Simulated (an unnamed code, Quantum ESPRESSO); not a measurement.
# Evanescent states of CaTiO3, cubic perovskite type, lattice constant set to 3.831 Å, part 4 of 4

How good a tunnel barrier is CaTiO3, cubic perovskite type, lattice constant set to 3.831 Å?

Quantum ESPRESSO 7.5; plane-wave DFT, LDA, PseudoDojo norm-conserving pseudopotentials; cross-check by the unnamed code with PAW datasets.

So far. Step 3 (Complex bands with pwcond.x): At one point across a stray real state inside the gap, an artefact of the basis, interrupts the stop band; the peak is read over the whole gap. Step 5 (Complex bands with pwcond.x, with kind = 1): The message: “do_cond (5010): reading inputcond namelist”. The namelist reader stops at a key that the namelist doesn't hold; the line has to be put right or, where the proper key already stands in the input, deleted.

**6. The same in the unnamed code**

As a check, the same structure is run in the unnamed code.

Level of this step: plane-wave DFT, LDA, unnamed-code PAW (unnamed code).

Contents of input.yaml:

```yaml
crystal:
  lattice:
    - [3.831, 0.0, 0.0]
    - [0.0, 3.831, 0.0]
    - [0.0, 0.0, 3.831]
  atoms:
    - { symbol: Ca, position: [0.0, 0.0, 0.0] }
    - { symbol: O, position: [0.5, 0.5, 0.0] }
    - { symbol: Ti, position: [0.5, 0.5, 0.5] }
    - { symbol: O, position: [0.5, 0.0, 0.5] }
    - { symbol: O, position: [0.0, 0.5, 0.5] }
kpoints:
  mp_grid: { grid: [6, 6, 6] }
hamiltonian:
  xc: lda
scf:
  occupations: { method: fixed }
  convergence: { dr2_threshold: 1.0e-09 }
output:
  transmission:
    leads: [[0, 0]]
    kpoints: [[0, 0], [0.5, 0], [0.5, 0.5], [0.25, 0]]
    e_range: [-2.04, 4.93]
    de: 0.17
```

Run with:

```
$ dft run input.yaml --threads 2 --pin off --max-ram 4096MiB --backend cpu --events-out ev --progress --plain --runs-dir out
```

Numbers of over 12 decimals in the logs are rounded to 6 here.

Output:

```text
Engine: dft, x86_64-unknown-linux-gnu
Pseudopotentials: kind: paw
Pseudopotential: Ca, paw, valence charge 10, recommended cutoff 420 eV (normal), Ca.paw
Pseudopotential: O, paw, valence charge 6, recommended cutoff 420 eV (normal), O.paw
Pseudopotential: Ti, paw, valence charge 12, recommended cutoff 420 eV (normal), Ti.paw
Functional definition: SPW92
  exchange = slater_x
  correlation = pw_c
Crystal: 5 atoms, lattice volume = 56.226 Å³
Basis set: ecut = 420 eV, 1045 PW (Γ)
Bands: 25, of which v1, the nominal top of the filled ones, is band 20 counted from 1 (19 counted from 0)
Symmetry: 48 space group operations
Space group: Pm-3m (ITA 221), of the structure as read, at distance tolerance 3.8e-5 Å
k-points: 20 of 216
Non-local potential: Ca, projectors of the file, l = 0: 3, l = 1: 2, l = 2: 2
Non-local potential: O, projectors of the file, l = 0: 2, l = 1: 2, l = 2: 1
Non-local potential: Ti, projectors of the file, l = 0: 3, l = 1: 2, l = 2: 3, l = 3: 1
PAW form: soft (Blöchl's): semilocal exchange-correlation on the pseudo side does not see the compensation charge
PAW frozen core: Ca, regenerated for the run's functional, and the local potential with it (the file was generated under x = pbe(κ = 0.804, μ = 0.219515), c = pbe(β = 0.066725))
PAW frozen core: O, regenerated for the run's functional, and the local potential with it (the file was generated under x = pbe(κ = 0.804, μ = 0.219515), c = pbe(β = 0.066725))
PAW frozen core: Ti, regenerated for the run's functional, and the local potential with it (the file was generated under x = pbe(κ = 0.804, μ = 0.219515), c = pbe(β = 0.066725))
PAW one-centre angular grid: Ca, 110 points (default); XC on 64 Gauss nodes
PAW one-centre angular grid: O, 110 points (default); XC on 64 Gauss nodes
PAW one-centre angular grid: Ti, 590 points (default); XC on 64 Gauss nodes
Initial density: superposition of atomic densities (neutral atoms: chi_scale 0, normalization atom), corrected by the library's trained network
Initial wavefunctions: pseudopotential atomic-orbital guess
Functional: x = slater, c = lda
SCF iter   1: F=—  HF=-5897.334064 eV  |F-HF|=—  |Δ(HF+E_count)|=         —  Δρ=1.98e-2  dr2=2.05e-1  ethr=1.77e-3  ⟨swp⟩=4.5  Hψ=2146  notcnv=0  defer=40
preconditioner: auto → Resta (q_TF=auto, 2.578 Å⁻¹)  ε∞=5.2  [insulator: Δε(μ)=1.580 eV  Ē_g=13.237 eV  n_scr=18 (ndim 8)  ℏωp=27.1 eV  f_vac=0.001  ε∞_Penn≈5.2]
SCF iter   2: F=—  HF=-5897.296716 eV  |F-HF|=—  |Δ(HF+E_count)|=   3.73e-2  Δρ=9.46e-3  dr2=3.68e-2  ethr=5.13e-4  ⟨swp⟩=2.0  Hψ=903  notcnv=0  defer=44
SCF iter   3: F=—  HF=-5897.288978 eV  |F-HF|=—  |Δ(HF+E_count)|=   7.74e-3  Δρ=3.01e-3  dr2=3.52e-3  ethr=9.21e-5  ⟨swp⟩=2.2  Hψ=720  notcnv=0  defer=48
SCF iter   4: F=—  HF=-5897.288005 eV  |F-HF|=—  |Δ(HF+E_count)|=   9.73e-4  Δρ=7.32e-4  dr2=2.06e-4  ethr=8.80e-6  ⟨swp⟩=2.5  Hψ=831  notcnv=0  defer=53
SCF iter   5: F=—  HF=-5897.287971 eV  |F-HF|=—  |Δ(HF+E_count)|=   3.39e-5  Δρ=9.32e-5  dr2=4.53e-6  ethr=5.14e-7  ⟨swp⟩=2.4  Hψ=864  notcnv=0  defer=30
SCF iter   6: F=—  HF=-5897.287974 eV  |F-HF|=—  |Δ(HF+E_count)|=   3.13e-6  Δρ=2.29e-5  dr2=2.43e-7  ethr=1.13e-8  ⟨swp⟩=2.2  Hψ=628  notcnv=0  defer=24
SCF iter   7: F=—  HF=-5897.287972 eV  |F-HF|=—  |Δ(HF+E_count)|=   2.91e-6  Δρ=3.42e-6  dr2=7.33e-9  ethr=6.06e-10  ⟨swp⟩=2.1  Hψ=808  notcnv=0  defer=21
SCF iter   8: F=-5897.287972 eV  HF=-5897.287972 eV  |F-HF|=3.12e-10  |Δ(HF+E_count)|=  7.96e-10  Δρ=1.03e-6  dr2=4.85e-10  ethr=2.50e-12  ⟨swp⟩=9.1  Hψ=1944  notcnv=0
SCF 1 converged in 8 iterations: F = -5897.287972 eV  dr2 = 4.85e-10
  greatest PAW one-centre occupation: 0.999 electrons in one spin orbital (limit 2), on the Ti atom at site 2 (counted from 0), in its partial waves of l = 0
transmission: 6 of 24 steps passed
transmission: 12 of 24 steps passed
transmission: 18 of 24 steps passed
transmission: 24 of 24 steps passed
SCF converged after 8 iterations
Free energy (F): -5897.287972 eV
Harris-Foulkes:  -5897.287972 eV  (|F-HF|=3.12e-10)
Internal energy: -5897.287972 eV  (E = F + TS)
E sigma→0 (E₀):  -5897.287972 eV
Fermi energy:    9.288877 eV
--- Per-component energies (eV) ---
  E_band       = -275.980826
  E_kinetic    = 1076.320030
  E_local      = -2430.515970  (includes V_loc(G=0)·N_el)
  E_nonlocal   = 222.105749
  E_hartree    = 887.974293
  E_xc         = -452.962932
  E_vxc        = -576.040154  (∫ρ·V_xc dr)
  E_paw        = -2253.965770  (= ΣΔE_a)
  E_vpaw       = -343.807022  (= ΣTr[D̂ρ^β])
  E_aug_tail   = 0.007688  (compensation charges beyond the density's cutoff)
  E_ewald      = -2947.150940
  E_core_change = 0.899881  (= ΣΔE_core)
  E_smearing   = -0.000000  (= −TS)
  E_closure    = -0.000000  (closes the sum)
  Σ components = -5897.287972   (vs F -5897.287972, Δ=0.00e0)
--- Band table (eV; the first three rows and the last of 20) ---
  k-point 0: bands = [... 16 lower, 8.0408, 8.8494, 8.8494, 8.8494, 11.1351, 11.1351, 11.1351, 13.7762, ... 1 higher]
  k-point 1: bands = [... 16 lower, 7.7922, 7.9973, 8.7129, 8.7129, 11.1857, 11.7781, 11.7781, 13.9742, ... 1 higher]
  k-point 2: bands = [... 16 lower, 6.9736, 7.3676, 8.5897, 8.5897, 11.2926, 12.8226, 12.8226, 14.0366, ... 1 higher]
  k-point 19: bands = [... 16 lower, 4.8341, 9.2889, 9.2889, 9.2889, 14.0013, 14.0013, 14.0013, 15.0399, ... 1 higher]
--- Transmission ---
  basis      : 129 plane waves across, 6 finite elements along
  points     : 4, as listed
  energies   : 42 from -2.040000 to 4.930000 eV about the Fermi level, 0.170000 eV apart; the leads are filled to 0.923092 eV, and channels, transmission and decay are at 0.850000 eV
  crystal 0  : Ca1O3Ti1, at the sites [0, 0], period 3.8310 Å: whole cells are its period
    offset         : up to 0.0000 Å between an atom of the period and one for which it stands
    channels       : 0.000000e0 a spin
    conductance    : none, the energies end too early or step too widely for 300 K: set another output.transmission.e_range or a lower de, or, where they end at an eighth of basis.ecutwfc, a higher one
    slowest decay  : 0.2453 /Å at (0.0000, 0.0000)
```

Elapsed: 11 s, on 2 threads of Intel Xeon 6975P-C (Granite Rapids), shared host; peak memory 0.47 GiB; 15 s of CPU time.

Numbers from this step:

- free energy: -5897.2880 eV
- gap by band count: 1.846 eV
- symmetry operations: 48
- slowest decay at the grid energy nearest mid-gap: 0.2453 Å⁻¹
- peak of the smallest κ at the zone centre: 0.2453 Å⁻¹
- peak of the smallest κ at (1/2, 0): 0.2834 Å⁻¹
- peak of the smallest κ at (1/2, 1/2): 0.3482 Å⁻¹
- peak of the smallest κ at (1/4, 0): 0.2678 Å⁻¹
- valence top, on the run's zero: 9.289 eV

K across = (0, 0) in the cell's reciprocal vectors; values within 0.0025 1/Å of each other count once, columns are sorted by size at each energy, a dash where no further value was kept. Im kz of the slowest decaying states against energy, zero at the highest filled level of the SCF mesh:

```
energy (eV)  decay 1 (Å⁻¹)  decay 2 (Å⁻¹)  decay 3 (Å⁻¹)
      -2.04          0.429           1.03           1.22
      -1.87          0.451           1.02           1.21
      -1.70          0.470           1.01           1.20
      -1.53          0.486          0.997           1.17
      -1.36          0.500          0.985           1.15
      -1.02          0.197          0.232          0.522
      -0.85          0.267          0.293          0.420
      -0.68          0.336          0.351          0.539
      -0.51          0.369          0.465          0.545
      -0.34         0.0816          0.155          0.396
      -0.17          0.130          0.213          0.417
       0.00          0.162          0.239          0.434
       0.17          0.186          0.252          0.447
       0.34          0.205          0.258          0.458
       0.68          0.234          0.254          0.474
       0.85          0.245          0.479          0.559
       1.02          0.234          0.254          0.482
       1.19          0.217          0.262          0.484
       1.36          0.194          0.268          0.485
       1.53          0.161          0.273          0.484
       1.70          0.113          0.276          0.413
       1.87          0.279          0.478          0.535
       2.04          0.280          0.473          0.528
       2.21          0.280          0.376          0.466
       2.55          0.277          0.449          0.502
       2.72          0.274          0.439          0.492
       2.89          0.270          0.426          0.480
       3.06          0.264          0.412          0.468
       3.23          0.257          0.395          0.454
       3.40          0.248          0.376          0.439
       3.57          0.237          0.354          0.422
       3.74          0.224          0.328          0.402
       3.91          0.207          0.297          0.373
       4.25          0.154          0.181          0.205
       4.42         0.0914          0.116          0.220
       4.59          0.160          0.274          0.279
       4.76         0.0926          0.196          0.241
       4.93          0.196          0.337          0.610
```

K across = (0, 0) in the cell's reciprocal vectors. Re kz of states that move upwards against energy, zero at the highest filled level of the SCF mesh:

```
energy (eV)  channel 1 (Å⁻¹)  channel 2 (Å⁻¹)  channel 3 (Å⁻¹)  channel 4 (Å⁻¹)
      -2.04           -0.655           -0.433           -0.433           -0.433
      -1.70           -0.398           -0.358           -0.300           -0.300
      -1.53           -0.322           -0.294           -0.228           -0.228
      -1.19           -0.252                -                -                -
      -0.85           -0.176                -                -                -
      -0.68           -0.485           -0.485           -0.131                -
      -0.34                -                -                -                -
      -0.17                -                -                -                -
       0.00                -                -                -                -
       0.17                -                -                -                -
       0.51                -                -                -                -
       0.68                -                -                -                -
       1.02                -                -                -                -
       1.36                -                -                -                -
       1.53                -                -                -                -
       1.87           0.0475           0.0475            0.184                -
       2.21            0.196            0.196                -                -
       2.38            0.244            0.244                -                -
       2.72            0.332            0.332                -                -
       3.06            0.417            0.417                -                -
       3.23            0.461            0.461                -                -
       3.57            0.558            0.558                -                -
       3.74            0.617            0.617                -                -
       4.08                -                -                -                -
       4.42                -                -                -                -
       4.59            0.126            0.162                -                -
       4.93           0.0829            0.187            0.296                -
```

K across = (1/2, 0) in the cell's reciprocal vectors; values within 0.0025 1/Å of each other count once, columns are sorted by size at each energy, a dash where no further value was kept. Table of Im kz of the slowest decaying states by energy, zero at the highest filled level of the SCF mesh:

```
energy (eV)  decay 1 (Å⁻¹)  decay 2 (Å⁻¹)  decay 3 (Å⁻¹)
      -2.04         0.0622          0.405          0.575
      -1.70          0.399          0.645           1.04
      -1.36          0.523          0.693           1.04
      -1.02          0.601          0.726          0.994
      -0.68         0.0736         0.0997          0.655
      -0.34          0.174          0.224          0.692
       0.00          0.182          0.223          0.270
       0.34          0.255          0.289          0.433
       0.68          0.277          0.289          0.554
       1.02          0.274          0.292          0.566
       1.36          0.242          0.303          0.567
       1.53          0.218          0.306          0.565
       1.87          0.139          0.311          0.555
       2.21          0.311          0.538          0.766
       2.55          0.307          0.514          0.754
       2.89          0.299          0.481          0.740
       3.23          0.286          0.434          0.729
       3.57          0.268          0.363          0.737
       3.91          0.209          0.240          0.673
       4.25          0.187          0.199          0.315
       4.59          0.123          0.211          0.285
       4.93          0.320          0.351          0.374
```

K across = (1/2, 1/2) in the cell's reciprocal vectors; values within 0.0025 1/Å of each other count once, columns are sorted by size at each energy, a dash where no further value was kept. Im kz of the slowest decaying states against energy, zero at the highest filled level of the SCF mesh:

```
energy (eV)  decay 1 (Å⁻¹)  decay 2 (Å⁻¹)  decay 3 (Å⁻¹)
      -2.04         0.0179          0.717           1.11
      -1.87          0.727           1.11           1.23
      -1.53          0.113          0.745           1.12
      -1.36          0.155          0.752           1.11
      -1.02          0.210          0.765           1.01
      -0.85          0.231          0.771          0.949
      -0.68          0.248          0.776          0.874
      -0.34          0.276          0.644          0.784
      -0.17          0.288          0.384          0.787
       0.00         0.0157         0.0522          0.298
       0.17          0.185          0.307          0.540
       0.34          0.259          0.315          0.677
       0.68          0.328          0.360          0.796
       0.85          0.333          0.399          0.797
       1.02          0.337          0.434          0.797
       1.36          0.344          0.495          0.796
       1.53          0.346          0.521          0.795
       1.87          0.348          0.566          0.792
       2.04          0.348          0.585          0.790
       2.21          0.348          0.602          0.787
       2.55          0.345          0.628          0.782
       2.72          0.343          0.637          0.778
       3.06          0.336          0.647          0.771
       3.23          0.331          0.648          0.767
       3.57          0.320          0.543          0.644
       3.74          0.313          0.417          0.637
       3.91          0.258          0.305          0.569
       4.25          0.286          0.349          0.615
       4.42          0.274          0.605          0.707
       4.76         0.0986          0.195          0.246
       4.93          0.186          0.229          0.380
```

K across = (1/4, 0) in the cell's reciprocal vectors; values within 0.0025 1/Å of each other count once, columns are sorted by size at each energy, a dash where no further value was kept. Table of Im kz of the slowest decaying states by energy, zero at the highest filled level of the SCF mesh:

```
energy (eV)  decay 1 (Å⁻¹)  decay 2 (Å⁻¹)  decay 3 (Å⁻¹)
      -2.04          0.296          0.748          0.942
      -1.70          0.315          0.350          0.652
      -1.36          0.127          0.530          0.603
      -1.02          0.517          0.641          0.684
      -0.68          0.231          0.705          0.730
      -0.34          0.152          0.203          0.377
       0.00          0.208          0.255          0.426
       0.34          0.243          0.274          0.450
       0.68          0.268          0.273          0.460
       1.02          0.255          0.285          0.461
       1.36          0.219          0.297          0.453
       1.53          0.191          0.301          0.446
       1.87         0.0885          0.307          0.425
       2.21          0.310          0.393          0.732
       2.55          0.311          0.343          0.706
       2.89          0.247          0.320          0.606
       3.23          0.256          0.360          0.429
       3.57          0.252          0.378          0.601
       3.91          0.229          0.373          0.553
       4.25          0.172          0.185          0.190
       4.59          0.113          0.272          0.281
       4.93          0.227          0.331          0.345
```

**7. Worked from the printed numbers**

T falls as exp(−2κd). With κ = 0.241 1/Å, 10 Å of barrier pass exp(−2 × 0.241 × 10) = 0.0080 of that channel, interfaces aside.

**8. Results**

```json
{
  "gap on the SCF mesh": "1.87 eV",
  "smallest κ at mid-gap among the four k points, at the zone centre": "0.241 Å⁻¹",
  "peak of the smallest κ in the stop band at the zone centre": "0.247 Å⁻¹",
  "peak of the smallest κ in the stop band at (1/2, 0)": "0.283 Å⁻¹",
  "peak of the smallest κ in the stop band at (1/2, 1/2)": "0.350 Å⁻¹",
  "peak of the smallest κ in the stop band at (1/4, 0)": "0.269 Å⁻¹",
  "energy of the peak at the zone centre, over the highest filled level": "0.85 eV",
  "peak at the zone centre by the unnamed code": "0.245 Å⁻¹"
}
```

What this shows: With a gap of 1.87 eV on the mesh, the smallest κ at mid-gap among the four k points, at the zone centre is 0.241 Å⁻¹ (LDA, PseudoDojo norm-conserving). For a barrier with the Fermi level at mid-gap the slowest state found, at the zone centre, loses a factor of ten in probability every 4.8 Å or so. Stop bands away from the zone centre are mostly wider than the gap, so their peaks can lie above the conduction bottom. At the zone centre pwcond's peak is 0.247 and the unnamed code's 0.245 1/Å, 1 % apart. A semilocal gap is too small, often by a third to a half and by more in narrow-gap crystals, so real barriers decay faster.

[Logs are printed without paths, hosts, clocks, repeated set-up lines and the standing remarks that a program may print on its own settings, such as how far it seeks lower states.]

[Hosts, paths, dates, database ids (printed as entryN), source tags and the programs' standing remarks are cut or masked in the printed files.]

[Maps of the electrostatic potential energy from the unnamed code leave out the sawtooth potential of an applied field or a dipole correction, so their vacuum need not be flat; planar profiles and work functions include it.]
